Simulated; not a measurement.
## Ge4H (hydrogen-terminated (111) film, 8 layers): band edges against the vacuum level

Wanted: ionisation potential and electron affinity of Ge4H (hydrogen-terminated (111) film, 8 layers) from density functionals and G0W0.

Method: density functionals and G0W0, plane waves, PAW, Coulomb interaction cut off across the vacuum.

## (1) Starting point

The cell holds 10 atoms: 8 Ge and 2 H. Its edges and angles: a = 3.961 Å, b = 3.961 Å, c = 50.600 Å, α = 90.0°, β = 90.0°, γ = 120.0°. It derives from Ge. Vacuum lies along c.

The structure was relaxed with PBEsol (ions only). The runs that relaxed it are not among those shown. The Coulomb interaction is cut off across the vacuum.

## (2) PBEsol, 6×6×1 mesh

Levels along a band path, at the cheap level, show where the edges lie and whether the meshes to come will hold them.

This step: DFT, PBEsol, plane waves, PAW; PAW set soft_1.

File input.yaml:

```yaml
crystal:
  lattice:
    - [3.9608020663, 0.0, 0.0]
    - [-1.9804010331, 3.4301552088, 0.0]
    - [0.0, 0.0, 50.6]
  atoms:
    - { symbol: Ge, position: [0.3333333333, 0.6666666667, 0.3953385974] }
    - { symbol: Ge, position: [0.0, 0.0, 0.4111032679] }
    - { symbol: Ge, position: [0.0, 0.0, 0.4593520457] }
    - { symbol: Ge, position: [0.6666666667, 0.3333333333, 0.4758093168] }
    - { symbol: Ge, position: [0.6666666667, 0.3333333333, 0.5241906832] }
    - { symbol: Ge, position: [0.3333333333, 0.6666666667, 0.5406479543] }
    - { symbol: Ge, position: [0.3333333333, 0.6666666667, 0.5888967321] }
    - { symbol: Ge, position: [0.0, 0.0, 0.6046614026] }
    - { symbol: H, position: [0.3333333333, 0.6666666667, 0.3646678914] }
    - { symbol: H, position: [0.0, 0.0, 0.6353321086] }
  periodic: [true, true, false]
kpoints:
  mp_grid: { grid: [6, 6, 1] }
  band_path:
    path:
      - [0, 0, 0]
      - [0.5, 0, 0]
      - [0.3333333333333, 0.3333333333333, 0]
      - [0, 0, 0]
    npoints: 10
hamiltonian:
  xc: pbesol
  pseudopotentials: { kind: paw, paw: { folder: soft_1 }, xc_functional: pbe }
scf:
  occupations: { method: fermi_dirac, width: 0.02 }
  n_extra_bands: 7
output:
  eigenvalues: true
  forces: true
  stress: true
  write_density: true
  write_potential: true
  elf: true
  volumetric_format: npy
```

The run is started by

```console
> dft run input.yaml --threads 3 --pin off --max-ram 92160MiB --backend cuda --events-out ev --progress --plain --runs-dir out --devices 1 --max-vram 13GiB
```

Numbers of over 12 decimals in the logs are rounded to 6 here.

The program printed:

```text
scf.n_extra_bands = 7 over 57 filled bands (N_el = 114.0): the run solves 64 bands
GPUs: using 1 of 1 available (devices: 1).
Engine: dft, x86_64-unknown-linux-gnu
Pseudopotentials: kind: paw
Pseudopotential: Ge, paw, valence charge 14, recommended cutoff 420 eV (normal), soft_1/Ge.paw
Pseudopotential: H, paw, valence charge 1, recommended cutoff 420 eV (normal), soft_1/H.paw
Functional definition: PBEsol
  exchange = pbesol_x
  correlation = pbesol_c
device memory: the entry about to start is reckoned to put 6.6 GiB on a device that reports 41.6 GiB free (of which the cap on the GPU budget leaves the run 13.0 GiB)
GPU FFT provider: cuFFT
GPU libraries: cuBLAS 13.8.2, cuFFT 12.4.0, cuSOLVER 12.3.4
Crystal: 10 atoms, lattice volume = 687.460 Å³
Basis set: ecut = 420 eV, 13597 PW (Γ), exchange–correlation on 54×54×720 points (8 copies of the dense FFT grid, shifted against one another)
Bands: 64, of which v1, the nominal top of the filled ones, is band 57 counted from 1 (56 counted from 0)
Symmetry: 12 space group operations
Space group: P-3m1 (ITA 164), of the structure as read, at distance tolerance 8.8e-5 Å
k-points: 7 of 36
Non-local potential: Ge, projectors of the file, l = 0: 2, l = 1: 2, l = 2: 3, l = 3: 1
Non-local potential: H, projectors of the file, l = 0: 2, l = 1: 1
PAW form: soft (Blöchl's): semilocal exchange-correlation on the pseudo side does not see the compensation charge
PAW frozen core: Ge, regenerated for the run's functional, and the local potential with it (the file was generated under x = pbe(κ = 0.804, μ = 0.219515), c = pbe(β = 0.066725))
PAW one-centre angular grid: Ge, 590 points (default); XC on 64 Gauss nodes
PAW one-centre angular grid: H, 110 points (default); XC on 64 Gauss nodes
Initial density: superposition of atomic densities (neutral atoms: chi_scale 0, normalization atom)
Initial wavefunctions: pseudopotential atomic-orbital guess
GPU buffer pool allocated for 262440 grid points (all kernels)
GPU transforms: local potential and band sums: pruned to the plane-wave sphere, on 25×27×360
Functional: x = pbesol(κ = 0.804, μ = 0.123457), c = pbesol(β = 0.046)
iter 1 solved again at ethr=2.76e-3 eV; its pass at ethr=3.10e-3 eV (dr2=3.15e0 eV) is discarded
SCF iter   1: F=—  HF=-34059.362136 eV  |F-HF|=—  |Δ(HF+E_count)|=         —  Δρ=2.33e-2  dr2=3.12e0  ethr=2.76e-3  ⟨swp⟩=1.1  Hψ=2631  notcnv=0
preconditioner: auto → Resta (q_TF=auto, 2.022 Å⁻¹)  ε∞=1.5  [insulator: Δε(μ)=0.600 eV  Ē_g=21.329 eV  σ=0.020 eV  W_gap=1.00  n_scr=110 (ndim 8)  ℏωp=15.1 eV  f_vac=0.695  D(μ)=0.00/eV (n_scr^D=0)  ε∞_Penn≈1.5  vacuum switching on, ρ_ref=3.3e-2 e/Å³]
SCF iter   2: F=—  HF=-34058.764864 eV  |F-HF|=—  |Δ(HF+E_count)|=   5.97e-1  Δρ=1.10e-2  dr2=6.79e-1  ethr=2.73e-3  ⟨swp⟩=3.1  Hψ=601  notcnv=0
SCF iter   3: F=—  HF=-34058.673184 eV  |F-HF|=—  |Δ(HF+E_count)|=   9.17e-2  Δρ=2.13e-3  dr2=3.69e-1  ethr=5.95e-4  ⟨swp⟩=4.4  Hψ=825  notcnv=0  defer=8
SCF iter   4: F=—  HF=-34058.627080 eV  |F-HF|=—  |Δ(HF+E_count)|=   4.61e-2  Δρ=1.12e-3  dr2=1.82e-2  ethr=3.24e-4  ⟨swp⟩=4.1  Hψ=673  notcnv=0  defer=10
SCF iter   5: F=—  HF=-34058.625901 eV  |F-HF|=—  |Δ(HF+E_count)|=   1.18e-3  Δρ=4.50e-4  dr2=1.18e-3  ethr=1.60e-5  ⟨swp⟩=3.7  Hψ=702  notcnv=0  defer=10
SCF iter   6: F=—  HF=-34058.626041 eV  |F-HF|=—  |Δ(HF+E_count)|=   1.40e-4  Δρ=1.49e-4  dr2=1.48e-4  ethr=1.04e-6  ⟨swp⟩=3.1  Hψ=835  notcnv=0  defer=10
SCF iter   7: F=—  HF=-34058.626024 eV  |F-HF|=—  |Δ(HF+E_count)|=   1.69e-5  Δρ=3.41e-5  dr2=4.89e-6  ethr=1.30e-7  ⟨swp⟩=2.9  Hψ=661  notcnv=0  defer=10
SCF iter   8: F=—  HF=-34058.626196 eV  |F-HF|=—  |Δ(HF+E_count)|=   1.72e-4  Δρ=9.91e-6  dr2=5.44e-7  ethr=4.29e-9  ⟨swp⟩=3.4  Hψ=970  notcnv=0  defer=10
SCF iter   9: F=-34058.626197 eV  HF=-34058.626197 eV  |F-HF|=3.22e-8  |Δ(HF+E_count)|=   5.30e-7  Δρ=2.22e-6  dr2=3.73e-8  ethr=8.77e-11  ⟨swp⟩=23.1  Hψ=4908  notcnv=0
SCF 1 converged in 9 iterations: F = -34058.626197 eV  dr2 = 3.73e-8
[...]
device memory: the entry about to start is reckoned to put 4.8 GiB on a device that reports 39.3 GiB free (of which the cap on the GPU budget leaves the run 13.0 GiB)
NSCF: frozen V_eff on 31 k-points
WARN: The output density's exchange-correlation potential varies sharply where the density is thin. Do not read a vacuum level from v_tot or v_xc, or from such a field of the output density. On a cell that repeats whose density bears no net charge and no dipole along the vacuum's axis use v_es (v_loc + v_h of the components); under efield.dipole_correction with no amplitude use v_es + v_field, which holds any externa [...]
SCF converged after 9 iterations
Free energy (F): -34058.626197 eV
Harris-Foulkes:  -34058.626197 eV  (|F-HF|=3.22e-8)
Internal energy: -34058.626197 eV  (E = F + TS)
E sigma→0 (E₀):  -34058.626197 eV
Entropy (-TS):   -0.000000 eV (-0.000 meV/atom)
Fermi energy:    -3.961589 eV
--- Per-component energies (eV) ---
  E_band       = -2637.168242
  E_kinetic    = 770.570673
  E_local      = -736129.742955  (includes V_loc(G=0)·N_el)
  E_nonlocal   = 1760.558826
  E_hartree    = 366923.918344
  E_xc         = -585.648549
  E_vxc        = -543.383624  (∫ρ·V_xc dr)
  E_paw        = -15784.800214  (= ΣΔE_a)
  E_vpaw       = -2342.948777  (= ΣTr[D̂ρ^β])
  E_aug_tail   = -0.001693  (compensation charges beyond the density's cutoff)
  E_ewald      = 348979.175869
  E_core_change = 7.343502  (= ΣΔE_core)
  E_smearing   = -0.000000  (= −TS)
  E_closure    = 0.000000  (closes the sum)
  Σ components = -34058.626197   (vs F -34058.626197, Δ=0.00e0)
--- Forces (eV/Å), atoms counted from 1 ---
  atom   1  Ge    -0.00000000     0.00000000     0.00003805
  atom   2  Ge     0.00000000     0.00000000     0.00663401
  atom   3  Ge    -0.00000000     0.00000000    -0.00499326
  atom   4  Ge     0.00000000     0.00000000     0.00699639
  atom   5  Ge    -0.00000000     0.00000000    -0.00699639
  atom   6  Ge     0.00000000     0.00000000     0.00499326
  atom   7  Ge    -0.00000000    -0.00000000    -0.00663401
  atom   8  Ge     0.00000000    -0.00000000    -0.00003805
  atom   9  H     -0.00000000    -0.00000000    -0.00229478
  atom  10  H      0.00000000     0.00000000     0.00229478
  max |Σ_I F_I| component: 2.75e-17 eV/Å
--- 2D stress c σ (N/m, compression-positive) ---
        3.013265      -0.000000       0.000000
       -0.000000       3.013265       0.000000
        0.000000       0.000000       0.000000
  P = ½ c Tr σ = 3.0133 N/m
--- Band table (eV; the first three rows and the last of 7) ---
  k-point 0: bands = [... 53 lower, -4.6499, -4.6499, -4.2274, -4.2274, -3.7097, -3.5058, -3.3523, -3.1549, ... 3 higher]
  k-point 1: bands = [... 53 lower, -5.6535, -5.3293, -5.1634, -4.6991, -2.6328, -2.3988, -2.3434, -2.1461, ... 3 higher]
  k-point 2: bands = [... 53 lower, -6.4270, -5.9121, -5.9091, -5.4281, -3.2539, -3.1091, -2.8163, -2.4478, ... 3 higher]
  k-point 6: bands = [... 53 lower, -7.8224, -6.7794, -6.7794, -6.7589, -2.2796, -2.1589, -2.1589, -0.7431, ... 3 higher]
  ° read free of the cell's end (the report's vacuum.weakly_bound_levels)
```

Wall time 14 s (1 × NVIDIA H100 80GB HBM3 (shared by 6 runs) with 3 threads of AMD EPYC 7R13 (Zen 3), shared host); peak memory 1.2 GiB.

This step gave:

```yaml
filled_bands: 57
gap: 0.5177 eV
valence_top_at: Γ
conduction_bottom_at: Γ
least_direct_gap: 0.5177 eV
cell_height: 50.60 Å
thickness_between_outer_atoms: 13.70 Å
ionisation_potential_top_face: 4.227 eV
electron_affinity_top_face: 3.710 eV
```

The gap is direct, at Γ.

Table of planar mean of the electrostatic potential energy by height above the sheet's middle:

```
height above the sheet's middle (Å)  planar mean of the electrostatic potential energy (eV)
                                -10                                                 -4.4e-4
                                 -9                                                -0.00429
                                 -8                                                 -0.0890
                                 -7                                                   -1.86
                                 -6                                                   -5.06
                                 -5                                                   -12.2
                                 -4                                                   -6.93
                                 -3                                                   -3.13
                                 -2                                                   -10.7
                                 -1                                                   -8.66
                                  0                                                   -2.23
                                  1                                                   -8.66
                                  2                                                   -10.7
                                  3                                                   -3.13
                                  4                                                   -6.93
                                  5                                                   -12.2
                                  6                                                   -5.06
                                  7                                                   -1.86
                                  8                                                 -0.0890
                                  9                                                -0.00429
                                 10                                                 -4.4e-4
```

## (3) HSE06, 6×6×1 mesh

The screened hybrid is the usual rung above semilocal functionals: a quarter of exact exchange, cut off beyond a few ångström.

This step: DFT, HSE06, plane waves, PAW; PAW set soft_1.

Edit input.yaml of step 2 so:

```diff
@@ -20,13 +20,9 @@
   band_path:
-    path:
-      - [0, 0, 0]
-      - [0.5, 0, 0]
-      - [0.3333333333333, 0.3333333333333, 0]
-      - [0, 0, 0]
-    npoints: 10
+    path: [[0.0, 0.0, 0.0], [0.5, 0.0, 0.0], [0.3333333333, 0.3333333333, 0.0]]
+    npoints: 1
 hamiltonian:
-  xc: pbesol
-  pseudopotentials: { kind: paw, paw: { folder: soft_1 }, xc_functional: pbe }
+  xc: hse06
+  pseudopotentials: { kind: paw, paw: { folder: soft_1 } }
 scf:
-  occupations: { method: fermi_dirac, width: 0.02 }
+  occupations: { method: fixed }
   n_extra_bands: 7
@@ -34,7 +30 @@
   eigenvalues: true
-  forces: true
-  stress: true
-  write_density: true
-  write_potential: true
-  elf: true
-  volumetric_format: npy
```

The program printed:

```text
[...]
GPUs: using 1 of 1 available (devices: 1).
[...]
davidson cushion auto → on  (no smearing: the cushion is to keep the highest requested band from converging to the state above it; pin scf.eigensolver.cushion to override)
[...]
GPU FFT provider: cuFFT
GPU libraries: cuBLAS 13.8.2, cuFFT 12.4.0, cuSOLVER 12.3.4
Crystal: 10 atoms, lattice volume = 687.460 Å³
Basis set: ecut = 420 eV, 13597 PW (Γ)
Bands: 64, of which v1, the nominal top of the filled ones, is band 57 counted from 1 (56 counted from 0)
Symmetry: 12 space group operations
[...]
k-points: 7 of 36
[...]
GPU buffer pool allocated for 262440 grid points (all kernels)
[...]
SCF iter   8: F=-34390.917574 eV  HF=-34390.917595 eV  |F-HF|=2.11e-5  |Δ(HF+E_count)|=   1.05e-5  Δρ=2.81e-5  dr2=1.11e-5  ethr=6.13e-8  ⟨swp⟩=4.4  Hψ=1484  notcnv=0
SCF 1 stopped early in 8 iterations: F = -34390.917574 eV  dr2 = 1.11e-5
[...]
NSCF: frozen V_eff on 3 k-points
hybrid SCF converged: 2 outer / 11 inner (+8 warm-up), last move |dexx| = 4.54e-6 eV, tail = 1.37e-7 eV
Stability not checked: this state was not tested for a lower state beside it, because the functional holds exact exchange (a hybrid, or Hartree-Fock), whose exchange loop this test does not read (fock_operator; see scf.lower_state_search)
Free energy (F): -34398.195477 eV
Frozen-core exchange: fock
[...]
Internal energy: -34398.195477 eV  (E = F + TS)
E sigma→0 (E₀):  -34398.195477 eV
Fermi energy:    -4.578296 eV
[...]
--- Band table (eV; the first three rows and the last of 7) ---
  k-point 0: bands = [... 53 lower, -5.0290, -5.0290, -4.5783, -4.5783, -3.3350, -3.1003, -2.8497, -2.7337, ... 3 higher]
  k-point 1: bands = [... 53 lower, -6.1151, -5.7587, -5.5796, -5.0806, -2.2132, -2.0832, -1.9839, -1.7362, ... 3 higher]
  k-point 2: bands = [... 53 lower, -6.9646, -6.3993, -6.3787, -5.8754, -2.9710, -2.7467, -2.5139, -2.0848, ... 3 higher]
  k-point 6: bands = [... 53 lower, -8.5766, -7.3327, -7.3327, -7.3047, -1.9179, -1.7983, -1.7983, -0.2910, ... 3 higher]
  the weakly bound empty levels are not read free of the cell's end (exact_exchange)
```

It took 79 s on 1 × NVIDIA H100 80GB HBM3 (shared by 6 runs) with 3 threads; peak memory 2.2 GiB; 1.9 min of CPU time.

This step gave:

| Item | Value |
| --- | --- |
| gap | 1.243 eV |
| valence top at | Γ |
| conduction bottom at | Γ |
| least direct gap | 1.243 eV |
| cell height | 50.60 Å |
| thickness between outer atoms | 13.70 Å |
| ionisation potential (top face) | 4.578 eV |
| electron affinity (top face) | 3.335 eV |
| exact-exchange fraction | 0.25 |

The gap stands +0.73 eV against PBEsol.

(Continued in part 2 of 2.)

[Paths, hosts, dates, memory and timing lines, banners, echoed tables and standing remarks are left out of the program output.]

[Logs are printed without paths, hosts, clocks, repeated set-up lines and the standing remarks that a program may print on its own settings, such as how far it seeks lower states.]

[Runs of the session that timed out or met a known fault of the program may be left out.]

[Cells called generated may have been cut or substituted from an entry of the Crystallography Open Database or the Materials Project.]

[Hosts, paths, dates, database ids (printed as entryN), source tags and the programs' standing remarks are cut or masked in the printed files.]
